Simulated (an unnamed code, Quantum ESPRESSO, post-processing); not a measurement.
# Charging alpha-Ga2S3 ferroelectric layer, 1 layer, part 3 of 5

Wanted: the capacitance of alpha-Ga2S3 ferroelectric layer, 1 layer by the effective screening medium.

Quantum ESPRESSO 7.5; plane-wave DFT, PBEsol, GBRV ultrasoft pseudopotentials; geometry by the unnamed code with PAW datasets.

So far. Step 3 (SCF with pw.x: charge -0.0346 e): Gauss's law asks for a slope of 180.95 q/A = -0.544 eV/Å in the gap; the run gives -0.544. Step 4 (Ground state: charge -0.0173 e): The electrode's potential over the Fermi level goes from 1.717 to 3.451 eV, the far face's from 3.803 to 3.827 eV.

### 5. Ground state

Input file q2.in:

```
&control
  prefix = 'q2'
  outdir = './out'
  pseudo_dir = './pseudo'
  calculation = 'scf'
  tprnfor = .true.
/
&system
  ibrav = 0
  nat = 5
  ntyp = 2
  ecutwfc = 40
  ecutrho = 200
  occupations = 'smearing'
  smearing = 'fd'
  degauss = 0.004
  assume_isolated = 'esm'
  esm_bc = 'bc3'
  tot_charge = 0.0
/
&electrons
  conv_thr = 1e-08
  mixing_beta = 0.4
  electron_maxstep = 120
  mixing_mode = 'local-TF'
  startingpot = 'file'
/
ATOMIC_SPECIES
  S   32.0600  s_pbesol_v1.4.uspp.F.UPF
  Ga  69.7230  ga_pbesol_v1.4.uspp.F.UPF
CELL_PARAMETERS angstrom
  3.64441081233676 0.00000000000000 -0.00000000000000
  -1.82220540616838 3.15615234531031 -0.00000000000000
  -0.00000000000000 -0.00000000000000 22.20428548600000
ATOMIC_POSITIONS crystal
  S   -0.000000000000 -0.000000000000 -0.089021967709
  Ga  0.333333333333 0.666666666667 -0.041585929474
  S   0.333333333333 0.666666666667 0.058233054488
  Ga  0.666666666667 0.333333333333 0.127831873788
  S   -0.000000000000 -0.000000000000 0.179094670173
K_POINTS automatic
  24 24 1 0 0 0
```

Command:

```sh
$ cp -r out/q1.save out/q2.save
$ OMP_NUM_THREADS=1 mpirun -n 4 pw.x -nk 4 -in q2.in > q2.out
```

What it wrote:

```text
[banner, memory and clock lines left out]
Program PWSCF v.7.5 starts
[...]
Message from routine setup:
[...]
number of electrons       =        56.00
     number of Kohn-Sham states=           34
     kinetic-energy cutoff     =      40.0000  Ry
     charge density cutoff     =     200.0000  Ry
[...]
number of k points=    61  Fermi-Dirac smearing, width (Ry)=  0.0040
[...]
Dense  grid:    82377 G-vectors     FFT dimensions: (  32,  32, 192)
[...]
The initial density is read from file :
[...]
negative rho (up, down):  3.522E-04 0.000E+00
     Starting wfcs are   36 randomized atomic wfcs
[...]
negative rho (up, down):  2.536E-04 0.000E+00
[...]
estimated scf accuracy    <       0.02020606 Ry
[...]
negative rho (up, down):  2.330E-04 0.000E+00
[...]
estimated scf accuracy    <       0.01355869 Ry
[...]
negative rho (up, down):  1.943E-04 0.000E+00
[...]
estimated scf accuracy    <       0.00134736 Ry
[...]
negative rho (up, down):  1.663E-04 0.000E+00
[...]
estimated scf accuracy    <       0.00141544 Ry
[...]
negative rho (up, down):  8.182E-05 0.000E+00
[...]
estimated scf accuracy    <       0.00049007 Ry
[...]
negative rho (up, down):  9.302E-05 0.000E+00
[...]
estimated scf accuracy    <       0.00049550 Ry
[...]
negative rho (up, down):  8.930E-05 0.000E+00
[...]
estimated scf accuracy    <       0.00012467 Ry
[...]
negative rho (up, down):  7.604E-05 0.000E+00
[...]
estimated scf accuracy    <       0.00002794 Ry
[...]
negative rho (up, down):  8.515E-05 0.000E+00
[...]
estimated scf accuracy    <       0.00002766 Ry
[...]
negative rho (up, down):  1.091E-04 0.000E+00
[...]
estimated scf accuracy    <       0.00003035 Ry
[...]
negative rho (up, down):  2.124E-04 0.000E+00
[...]
estimated scf accuracy    <       0.00002697 Ry
[...]
negative rho (up, down):  3.436E-04 0.000E+00
[...]
estimated scf accuracy    <       0.00000997 Ry
[...]
negative rho (up, down):  2.896E-04 0.000E+00
[...]
estimated scf accuracy    <       0.00000348 Ry
[...]
negative rho (up, down):  2.848E-04 0.000E+00
[...]
estimated scf accuracy    <       0.00000232 Ry
[...]
negative rho (up, down):  3.061E-04 0.000E+00
[...]
estimated scf accuracy    <       0.00000209 Ry
[...]
negative rho (up, down):  3.439E-04 0.000E+00
[...]
estimated scf accuracy    <       0.00000075 Ry
[...]
negative rho (up, down):  3.391E-04 0.000E+00
[...]
estimated scf accuracy    <       0.00000017 Ry
[...]
negative rho (up, down):  3.501E-04 0.000E+00
[...]
estimated scf accuracy    <       0.00000009 Ry
[...]
negative rho (up, down):  3.530E-04 0.000E+00
[...]
estimated scf accuracy    <       0.00000004 Ry
[...]
negative rho (up, down):  3.533E-04 0.000E+00
[...]
estimated scf accuracy    <       0.00000003 Ry
[...]
negative rho (up, down):  3.603E-04 0.000E+00
[...]
the Fermi energy is    -5.9442 ev
!    total energy              =    -902.24136272 Ry
     estimated scf accuracy    <          7.6E-09 Ry
     smearing contrib. (-TS)   =      -0.00000000 Ry
     internal energy E=F+TS    =    -902.24136272 Ry
[...]
one-electron contribution =  -32979.27438556 Ry
     hartree contribution      =   16481.57295810 Ry
     xc contribution           =    -121.06473931 Ry
     ewald contribution        =   15716.52480406 Ry
     convergence has been achieved in  21 iterations
     negative rho (up, down):  3.603E-04 0.000E+00
[...]
Total force =     0.012930     Total SCF correction =     0.000553
[...]
```

Numbers from this step:

```
Fermi energy                                                   : -5.944 eV
vacuum line at the lower end of the cell, over the Fermi level : 4.576 eV
slope of the potential above                                   : 4.18e-5 eV/Å
vacuum line at the upper end of the cell, over the Fermi level : 5.944 eV
```

The run needed 21 iterations to bring the estimated error under 1e-08 Ry.

The electrode's potential over the Fermi level goes from 3.451 to 5.944 eV, the far face's from 3.827 to 4.576 eV. The neutral sheet has a gap, in which the smearing places the Fermi level.

### 6. Ground state: charge 0.0173 e

q3.in is the input of step 5 with these lines changed:

```diff
@@ -1,3 +1,3 @@
 &control
-  prefix = 'q2'
+  prefix = 'q3'
   outdir = './out'
@@ -18,3 +18,3 @@
   esm_bc = 'bc3'
-  tot_charge = 0.0
+  tot_charge = 0.0173
 /
```

Command:

```sh
$ cp -r out/q2.save out/q3.save
$ OMP_NUM_THREADS=1 mpirun -n 4 pw.x -nk 4 -in q3.in > q3.out
```

What it wrote:

```text
[banner, memory and clock lines left out]
Program PWSCF v.7.5 starts
[...]
Message from routine setup:
[...]
number of electrons       =        55.98
     number of Kohn-Sham states=           34
     kinetic-energy cutoff     =      40.0000  Ry
     charge density cutoff     =     200.0000  Ry
[...]
number of k points=    61  Fermi-Dirac smearing, width (Ry)=  0.0040
[...]
Dense  grid:    82377 G-vectors     FFT dimensions: (  32,  32, 192)
[...]
The initial density is read from file :
[...]
negative rho (up, down):  3.602E-04 0.000E+00
     Starting wfcs are   36 randomized atomic wfcs
[...]
negative rho (up, down):  2.569E-04 0.000E+00
[...]
estimated scf accuracy    <       0.02368462 Ry
[...]
negative rho (up, down):  2.327E-04 0.000E+00
[...]
estimated scf accuracy    <       0.01572455 Ry
[...]
negative rho (up, down):  2.497E-04 0.000E+00
[...]
estimated scf accuracy    <       0.00151139 Ry
[...]
negative rho (up, down):  1.944E-04 0.000E+00
[...]
estimated scf accuracy    <       0.00151168 Ry
[...]
negative rho (up, down):  8.640E-05 0.000E+00
[...]
estimated scf accuracy    <       0.00046453 Ry
[...]
negative rho (up, down):  1.103E-04 0.000E+00
[...]
estimated scf accuracy    <       0.00048193 Ry
[...]
negative rho (up, down):  1.040E-04 0.000E+00
[...]
estimated scf accuracy    <       0.00010998 Ry
[...]
negative rho (up, down):  8.401E-05 0.000E+00
[...]
estimated scf accuracy    <       0.00002090 Ry
[...]
negative rho (up, down):  1.023E-04 0.000E+00
[...]
estimated scf accuracy    <       0.00001575 Ry
[...]
negative rho (up, down):  1.434E-04 0.000E+00
[...]
estimated scf accuracy    <       0.00002282 Ry
[...]
negative rho (up, down):  2.599E-04 0.000E+00
[...]
estimated scf accuracy    <       0.00001657 Ry
[...]
negative rho (up, down):  3.428E-04 0.000E+00
[...]
estimated scf accuracy    <       0.00000816 Ry
[...]
negative rho (up, down):  3.187E-04 0.000E+00
[...]
estimated scf accuracy    <       0.00000264 Ry
[...]
negative rho (up, down):  3.112E-04 0.000E+00
[...]
estimated scf accuracy    <       0.00000219 Ry
[...]
negative rho (up, down):  3.228E-04 0.000E+00
[...]
estimated scf accuracy    <       0.00000180 Ry
[...]
negative rho (up, down):  3.195E-04 0.000E+00
[...]
estimated scf accuracy    <       0.00000343 Ry
[...]
negative rho (up, down):  3.426E-04 0.000E+00
[...]
estimated scf accuracy    <       0.00000236 Ry
[...]
negative rho (up, down):  3.519E-04 0.000E+00
[...]
estimated scf accuracy    <       0.00000023 Ry
[...]
negative rho (up, down):  3.534E-04 0.000E+00
[...]
estimated scf accuracy    <       0.00000004 Ry
[...]
negative rho (up, down):  3.565E-04 0.000E+00
[...]
estimated scf accuracy    <       0.00000002 Ry
[...]
negative rho (up, down):  3.658E-04 0.000E+00
[...]
the Fermi energy is    -8.3980 ev
!    total energy              =    -902.23183486 Ry
     estimated scf accuracy    <          4.8E-09 Ry
     smearing contrib. (-TS)   =      -0.00028545 Ry
     internal energy E=F+TS    =    -902.23154941 Ry
[...]
one-electron contribution =  -32972.30647391 Ry
     hartree contribution      =   16474.60372557 Ry
     xc contribution           =    -121.05360513 Ry
     ewald contribution        =   15716.52480406 Ry
     convergence has been achieved in  21 iterations
     negative rho (up, down):  3.658E-04 0.000E+00
[...]
Total force =     0.013089     Total SCF correction =     0.000159
[...]
```

This step gave:

```
Fermi energy                                                   : -8.398 eV
vacuum line at the lower end of the cell, over the Fermi level : 5.332 eV
slope of the potential above                                   : 0.2721 eV/Å
vacuum line at the upper end of the cell, over the Fermi level : 8.398 eV
```

The electrode's potential over the Fermi level goes from 5.944 to 8.398 eV, the far face's from 4.576 to 5.332 eV. The neutral sheet has a gap, in which the smearing places the Fermi level.

### 7. SCF with pw.x: charge 0.0346 e

q4.in is the input of step 6 with these lines changed:

```diff
@@ -1,3 +1,3 @@
 &control
-  prefix = 'q3'
+  prefix = 'q4'
   outdir = './out'
@@ -18,3 +18,3 @@
   esm_bc = 'bc3'
-  tot_charge = 0.0173
+  tot_charge = 0.0346
 /
```

Command:

```sh
$ cp -r out/q3.save out/q4.save
$ OMP_NUM_THREADS=1 mpirun -n 4 pw.x -nk 4 -in q4.in > q4.out
```

What it wrote:

```text
[banner, memory and clock lines left out]
Program PWSCF v.7.5 starts
[...]
Message from routine setup:
[...]
number of electrons       =        55.97
     number of Kohn-Sham states=           34
     kinetic-energy cutoff     =      40.0000  Ry
     charge density cutoff     =     200.0000  Ry
[...]
number of k points=    61  Fermi-Dirac smearing, width (Ry)=  0.0040
[...]
Dense  grid:    82377 G-vectors     FFT dimensions: (  32,  32, 192)
[...]
The initial density is read from file :
[...]
negative rho (up, down):  3.657E-04 0.000E+00
     Starting wfcs are   36 randomized atomic wfcs
[...]
negative rho (up, down):  2.622E-04 0.000E+00
[...]
estimated scf accuracy    <       0.02523545 Ry
[...]
negative rho (up, down):  2.602E-04 0.000E+00
[...]
estimated scf accuracy    <       0.01650242 Ry
[...]
negative rho (up, down):  2.741E-04 0.000E+00
[...]
estimated scf accuracy    <       0.00153404 Ry
[...]
negative rho (up, down):  2.027E-04 0.000E+00
[...]
estimated scf accuracy    <       0.00148334 Ry
[...]
negative rho (up, down):  8.463E-05 0.000E+00
[...]
estimated scf accuracy    <       0.00044951 Ry
[...]
negative rho (up, down):  1.132E-04 0.000E+00
[...]
estimated scf accuracy    <       0.00043711 Ry
[...]
negative rho (up, down):  1.055E-04 0.000E+00
[...]
estimated scf accuracy    <       0.00009422 Ry
[...]
negative rho (up, down):  8.397E-05 0.000E+00
[...]
estimated scf accuracy    <       0.00001654 Ry
[...]
negative rho (up, down):  1.103E-04 0.000E+00
[...]
estimated scf accuracy    <       0.00001349 Ry
[...]
negative rho (up, down):  1.764E-04 0.000E+00
[...]
estimated scf accuracy    <       0.00002232 Ry
[...]
negative rho (up, down):  2.516E-04 0.000E+00
[...]
estimated scf accuracy    <       0.00001739 Ry
[...]
negative rho (up, down):  3.318E-04 0.000E+00
[...]
estimated scf accuracy    <       0.00000703 Ry
[...]
negative rho (up, down):  3.115E-04 0.000E+00
[...]
estimated scf accuracy    <       0.00000445 Ry
[...]
negative rho (up, down):  2.909E-04 0.000E+00
[...]
estimated scf accuracy    <       0.00000350 Ry
[...]
negative rho (up, down):  2.974E-04 0.000E+00
[...]
estimated scf accuracy    <       0.00000149 Ry
[...]
negative rho (up, down):  3.243E-04 0.000E+00
[...]
estimated scf accuracy    <       0.00000021 Ry
[...]
negative rho (up, down):  3.560E-04 0.000E+00
[...]
estimated scf accuracy    <       0.00000008 Ry
[...]
negative rho (up, down):  3.626E-04 0.000E+00
[...]
estimated scf accuracy    <       0.00000004 Ry
[...]
negative rho (up, down):  3.716E-04 0.000E+00
[...]
estimated scf accuracy    <       0.00000002 Ry
[...]
negative rho (up, down):  3.705E-04 0.000E+00
[...]
the Fermi energy is   -10.1400 ev
!    total energy              =    -902.22004676 Ry
     estimated scf accuracy    <          1.3E-09 Ry
     smearing contrib. (-TS)   =      -0.00047864 Ry
     internal energy E=F+TS    =    -902.21956812 Ry
[...]
one-electron contribution =  -32965.31575000 Ry
     hartree contribution      =   16467.61362070 Ry
     xc contribution           =    -121.04224288 Ry
     ewald contribution        =   15716.52480406 Ry
     convergence has been achieved in  20 iterations
     negative rho (up, down):  3.705E-04 0.000E+00
[...]
Total force =     0.013527     Total SCF correction =     0.000208
[...]
```

This step gave:

* Fermi energy: -10.14 eV
* vacuum line at the lower end of the cell, over the Fermi level: 5.370 eV
* slope of the potential above: 0.5441 eV/Å
* vacuum line at the upper end of the cell, over the Fermi level: 10.14 eV

The electrode's potential over the Fermi level goes from 8.398 to 10.139 eV, the far face's from 5.332 to 5.370 eV.

### 8. SCF with pw.x: charge 0.0692 e

q5.in is the input of step 7 with these lines changed:

```diff
@@ -1,3 +1,3 @@
 &control
-  prefix = 'q4'
+  prefix = 'q5'
   outdir = './out'
@@ -18,3 +18,3 @@
   esm_bc = 'bc3'
-  tot_charge = 0.0346
+  tot_charge = 0.0692
 /
```

Command:

```sh
$ cp -r out/q4.save out/q5.save
$ OMP_NUM_THREADS=1 mpirun -n 4 pw.x -nk 4 -in q5.in > q5.out
```

What it wrote:

```text
[banner, memory and clock lines left out]
Program PWSCF v.7.5 starts
[...]
Message from routine setup:
[...]
number of electrons       =        55.93
     number of Kohn-Sham states=           34
     kinetic-energy cutoff     =      40.0000  Ry
     charge density cutoff     =     200.0000  Ry
[...]
number of k points=    61  Fermi-Dirac smearing, width (Ry)=  0.0040
[...]
Dense  grid:    82377 G-vectors     FFT dimensions: (  32,  32, 192)
[...]
The initial density is read from file :
[...]
negative rho (up, down):  3.703E-04 0.000E+00
     Starting wfcs are   36 randomized atomic wfcs
[...]
negative rho (up, down):  2.441E-04 0.000E+00
[...]
estimated scf accuracy    <       0.12708952 Ry
[...]
negative rho (up, down):  6.542E-04 0.000E+00
[...]
estimated scf accuracy    <       0.07768574 Ry
[...]
negative rho (up, down):  7.531E-04 0.000E+00
[...]
estimated scf accuracy    <       0.00700104 Ry
[...]
negative rho (up, down):  5.561E-04 0.000E+00
[...]
estimated scf accuracy    <       0.00871052 Ry
[...]
negative rho (up, down):  2.681E-04 0.000E+00
[...]
estimated scf accuracy    <       0.00405184 Ry
[...]
negative rho (up, down):  3.364E-04 0.000E+00
[...]
estimated scf accuracy    <       0.01866217 Ry
[...]
negative rho (up, down):  2.767E-04 0.000E+00
[...]
estimated scf accuracy    <       0.00432714 Ry
[...]
negative rho (up, down):  1.012E-04 0.000E+00
[...]
estimated scf accuracy    <       0.00166874 Ry
[...]
negative rho (up, down):  5.872E-05 0.000E+00
[...]
estimated scf accuracy    <       0.00017444 Ry
[...]
negative rho (up, down):  5.032E-05 0.000E+00
[...]
estimated scf accuracy    <       0.00008453 Ry
[...]
negative rho (up, down):  1.122E-04 0.000E+00
[...]
estimated scf accuracy    <       0.00008892 Ry
[...]
negative rho (up, down):  7.549E-05 0.000E+00
[...]
estimated scf accuracy    <       0.00020683 Ry
[...]
negative rho (up, down):  2.168E-04 0.000E+00
[...]
estimated scf accuracy    <       0.00006627 Ry
[...]
negative rho (up, down):  2.031E-04 0.000E+00
[...]
estimated scf accuracy    <       0.00000259 Ry
[...]
negative rho (up, down):  2.337E-04 0.000E+00
[...]
estimated scf accuracy    <       0.00000171 Ry
[...]
negative rho (up, down):  3.534E-04 0.000E+00
[...]
estimated scf accuracy    <       0.00000146 Ry
[...]
negative rho (up, down):  3.676E-04 0.000E+00
[...]
estimated scf accuracy    <       0.00000023 Ry
[...]
negative rho (up, down):  3.420E-04 0.000E+00
[...]
estimated scf accuracy    <       0.00000037 Ry
[...]
negative rho (up, down):  3.508E-04 0.000E+00
[...]
estimated scf accuracy    <       0.00000021 Ry
[...]
negative rho (up, down):  3.696E-04 0.000E+00
[...]
estimated scf accuracy    <       0.00000011 Ry
[...]
negative rho (up, down):  3.663E-04 0.000E+00
[...]
estimated scf accuracy    <       0.00000009 Ry
[...]
negative rho (up, down):  3.634E-04 0.000E+00
[...]
estimated scf accuracy    <       0.00000005 Ry
[...]
negative rho (up, down):  3.653E-04 0.000E+00
[...]
estimated scf accuracy    <       0.00000004 Ry
[...]
negative rho (up, down):  3.623E-04 0.000E+00
[...]
estimated scf accuracy    <       0.00000004 Ry
[...]
negative rho (up, down):  3.583E-04 0.000E+00
[...]
estimated scf accuracy    <       0.00000004 Ry
[...]
negative rho (up, down):  3.703E-04 0.000E+00
[...]
estimated scf accuracy    <       0.00000004 Ry
[...]
negative rho (up, down):  3.541E-04 0.000E+00
[...]
estimated scf accuracy    <       0.00000010 Ry
[...]
negative rho (up, down):  3.745E-04 0.000E+00
[...]
estimated scf accuracy    <       0.00000007 Ry
[...]
negative rho (up, down):  3.713E-04 0.000E+00
[...]
estimated scf accuracy    <       0.00000004 Ry
[...]
negative rho (up, down):  3.794E-04 0.000E+00
[...]
estimated scf accuracy    <       0.00000001 Ry
[...]
negative rho (up, down):  3.786E-04 0.000E+00
[...]
the Fermi energy is   -13.5984 ev
!    total energy              =    -902.18985993 Ry
     estimated scf accuracy    <          2.3E-09 Ry
     smearing contrib. (-TS)   =      -0.00078616 Ry
     internal energy E=F+TS    =    -902.18907377 Ry
[...]
one-electron contribution =  -32951.28437599 Ry
     hartree contribution      =   16453.58965815 Ry
     xc contribution           =    -121.01915998 Ry
     ewald contribution        =   15716.52480406 Ry
     convergence has been achieved in  31 iterations
     negative rho (up, down):  3.786E-04 0.000E+00
[...]
Total force =     0.014424     Total SCF correction =     0.000396
[...]
```

This step gave:

- Fermi energy: -13.60 eV
- vacuum line at the lower end of the cell, over the Fermi level: 5.411 eV
- slope of the potential above: 1.088 eV/Å
- vacuum line at the upper end of the cell, over the Fermi level: 13.60 eV

The electrode's potential over the Fermi level goes from 10.139 to 13.597 eV, the far face's from 5.370 to 5.411 eV.

Gauss's law asks for a slope of 180.95 q/A = 1.089 eV/Å in the gap; the run gives 1.088.

Each curve counts from the Fermi level of its own run.

The potential energy (potential at -0.0346 e) oscillates, so the rows of the table below give means over windows of 2 Å about each position, cut where the curve ends. Its maxima inside the range that stand out by 2 % of the span (Å: eV): 0.2: 1.09, 2.1: -3.29, 3.4: -8.46, 5.8: 4.43. Its minima: -1.9: -12.8, 1.3: -9.78, 2.9: -9.39, 3.9: -11.2.

The runs together. The potential energy by z; means over each step:

```tsv
z (Å)	potential at -0.0346 e (eV)	potential at -0.0173 e (eV)	potential at 0 e (eV)	potential at 0.0173 e (eV)	potential at 0.0346 e (eV)	potential at 0.0692 e (eV)
-10	3.80	3.83	4.58	5.33	5.37	5.41
-8	3.80	3.83	4.58	5.33	5.37	5.41
-6	3.80	3.83	4.58	5.33	5.37	5.41
-4	3.53	3.55	4.30	5.06	5.09	5.14
-2	-8.05	-8.03	-7.28	-6.52	-6.49	-6.45
0	-3.53	-3.49	-2.71	-1.96	-1.93	-1.90
2	-7.07	-7.01	-6.21	-5.46	-5.42	-5.39
4	-6.40	-6.30	-5.46	-4.67	-4.59	-4.49
6	4.18	4.55	5.67	6.75	7.12	7.83
8	3.40	4.29	5.94	7.55	8.45	10.2
10	2.32	3.75	5.94	8.10	9.54	12.4
```

### 9. Potential against charge, and the capacitance

The electrode's potential less the Fermi level by charge of the slab:

```tsv
charge of the slab (1e13 e/cm²)	electrode's potential less the Fermi level (eV)
-3.01	1.72
-1.50	3.45
0.00	5.94
1.50	8.40
3.01	10.1
6.02	13.6
```

Slopes between neighbouring charges; a slope that includes zero charge spans the gap. Table of differential capacitance by charge of the slab:

```tsv
charge of the slab (1e13 e/cm²)	differential capacitance (μF/cm²)
-2.26	1.39
-0.75	0.966
0.75	0.982
2.26	1.38
4.51	1.39
```

[end of part 3 of 5]

[Logs are printed without paths, hosts, clocks, repeated set-up lines and the standing remarks that a program may print on its own settings, such as how far it seeks lower states.]

[Hosts, paths, dates, database ids (printed as entryN), source tags and the programs' standing remarks are cut or masked in the printed files.]

[Maps of the electrostatic potential energy from the unnamed code leave out the sawtooth potential of an applied field or a dipole correction, so their vacuum need not be flat; planar profiles and work functions include it.]
